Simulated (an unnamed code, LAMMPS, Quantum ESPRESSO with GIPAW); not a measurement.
# What 7Li NMR sees in a model phosphate glass

The model is a phosphate glass of 46 atoms, P8Li12O26, relaxed by DFT.

```xyz
46
Lattice="8.3760 -0.0092 -0.1416 -0.0092 7.8292 0.2306 -0.1416 0.2306 8.5291" Properties=species:S:1:pos:R:3 pbc="T T T"
P     6.5469    1.6201    1.5950
P     0.6256    3.1503    7.2685
P     6.3634    5.7152    3.5671
P     6.1806    7.9110    5.8400
P     0.7290    5.6995    2.3310
P     3.4174    8.0197    7.1551
P     3.7078    1.8532    2.8420
P     6.2615    4.2358    8.0629
Li    3.5099    6.4046    3.1905
Li    1.8200    5.9825    8.0442
Li    0.5555    0.7142    6.6540
Li    3.5904    2.8723   -0.3742
Li    7.5768    2.6802    4.2397
Li    5.2164    6.6350    0.9156
Li    1.8883    7.4984    4.5774
Li    2.5085    2.8526    5.4676
Li    2.1747    0.3954    0.8384
Li    5.2021    3.1979    5.2819
Li    0.9816    2.5435    1.6250
Li    7.4048    7.2059    8.6376
O     6.4504    3.0096    0.7855
O     3.0215    2.1884    1.4996
O     7.6339    3.9962    7.2572
O     5.3138    1.7751    2.5853
O     7.3420    7.5124    6.7238
O     0.6202    1.9906    8.2817
O     5.1439    5.7855    2.6714
O     1.6936    6.0456    3.4641
O     4.7669    7.4173    6.4574
O     3.4272    1.7023    6.8178
O     6.1624    1.5309    5.2218
O     2.1792    7.4069    6.4406
O     0.6250    2.5544    5.8348
O     6.2844    5.6316    8.6057
O     7.6264    6.1897    2.7287
O     6.2145    7.0063    4.5292
O     6.3487    0.4434    0.6784
O     7.7948    1.6930    2.4498
O     1.7934    4.1287    7.4526
O     0.9431    6.6122    1.0825
O     3.5746    2.8901    3.9518
O     0.6548    4.2494    1.9879
O     3.2576    0.4463    3.2722
O     3.5574    7.2145    0.0558
O     6.5798    4.4373    4.3321
O     5.0899    3.8599    7.1896
```

Atoms are numbered through the whole cell, in this order.

| atom | surroundings | mean bond (Å) |
| --- | --- | --- |
| Li9 | Li[3] | 1.870 |
| Li10 | Li[4] | 2.102 |
| Li11 | Li[4] | 2.001 |
| Li12 | Li[4] | 2.033 |
| Li13 | Li[4] | 2.047 |
| Li14 | Li[4] | 1.954 |
| Li15 | Li[3] | 1.876 |
| Li16 | Li[4] | 2.065 |
| Li17 | Li[4] | 2.089 |
| Li18 | Li[4] | 2.038 |
| Li19 | Li[4] | 1.978 |
| Li20 | Li[4] | 1.952 |

Q: Estimate the NMR parameters of these atoms (PBE; GIPAW shieldings, PAW field gradients).

Shifts follow from reference lines fitted to measured solids with this functional and these files. 7Li: δ = (88.02 − σ), zero at aqueous Li+, fitted to 7 measured sites in Li2CO3, Li2O, Li2S, Li2Si2O5, Li3PO4, LiF and SrLi2SiO4, with a scatter of 0.56 ppm (standard error over the points kept). Those crystals were relaxed in atoms and cell by the unnamed code on the PAW set used for this model (soft_1). The σ that goes into the line is σ_iso plus the shape term of a spherical sample, 7.1 ppm here. Of the shifts, some of 7Li (fitted from -0.65 to 2.8 ppm) lie beyond the fitted range, where the error can exceed the scatter.

σ_iso holds no macroscopic shape term. C_Q is for 7Li.

| atom | σ_iso (ppm) | span (ppm) | δ_iso (ppm) | C_Q (MHz) | η_Q |
| --- | --- | --- | --- | --- | --- |
| Li9 | 81.38 | 19.4 | -0.45 | -0.413 | 0.55 |
| Li10 | 82.84 | 13.2 | -1.91 | -0.231 | 0.84 |
| Li11 | 81.71 | 10.8 | -0.79 | -0.157 | 0.61 |
| Li12 | 82.72 | 4.9 | -1.79 | 0.125 | 0.47 |
| Li13 | 82.93 | 6.3 | -2.01 | -0.108 | 0.72 |
| Li14 | 81.98 | 6.6 | -1.05 | 0.143 | 0.73 |
| Li15 | 81.34 | 15.8 | -0.42 | -0.377 | 0.41 |
| Li16 | 82.05 | 18.2 | -1.12 | -0.265 | 0.73 |
| Li17 | 82.53 | 7.7 | -1.60 | -0.215 | 0.98 |
| Li18 | 82.80 | 5.0 | -1.87 | -0.147 | 0.44 |
| Li19 | 81.99 | 7.6 | -1.06 | -0.200 | 0.12 |
| Li20 | 82.01 | 4.4 | -1.08 | -0.137 | 0.24 |

The 7Li shift falls as the mean bond lengthens (correlation -0.84 over 12 atoms). A cell this small, quenched at 50 K/ps, samples local units but gives no reliable shares of them. Strain and the lack of motion tend to raise the couplings of tetrahedral and modifier sites above measured ones. The response used a single k-point, (¼, ¼, ¼). In tests on three oxide cells of about 25 atoms that left errors of 1 to 3.5 ppm on Si and Al, under 1 ppm on B, Li and H and 5 to 12 ppm on O (r.m.s., against a shifted 2×2×2 mesh); other nuclei were not tested. Spans missed by up to 10 ppm on Si and Al and by tens of ppm on O, so none are given for anions. The reference line of 7Li has a scatter of 0.56 ppm.

Wall times in the study that this comes from, which may hold more runs than are used here (PBE, Li6P4O13, 46 atoms), on shared hosts:

| program | run | k-mesh | cutoff | hardware | wall time |
| --- | --- | --- | --- | --- | --- |
| unnamed code | SCF and fields at the nuclei | 2×2×2 | 420 eV | 4 threads of Arm Neoverse V1 | 28 s |

Each time is that of one step. Some steps read the files of earlier runs, which need not all be listed here.

[Logs are printed without paths, hosts, clocks, repeated set-up lines and the standing remarks that a program may print on its own settings, such as how far it seeks lower states.]

[Hosts, paths, dates, database ids (printed as entryN), source tags and the programs' standing remarks are cut or masked in the printed files.]

[Where a shifted k mesh is named, it is that of the shielding runs; field gradients and relaxations by the unnamed code can have run on the unshifted mesh.]

[This study's Quantum ESPRESSO runs used a patched development version (8.0dev).]
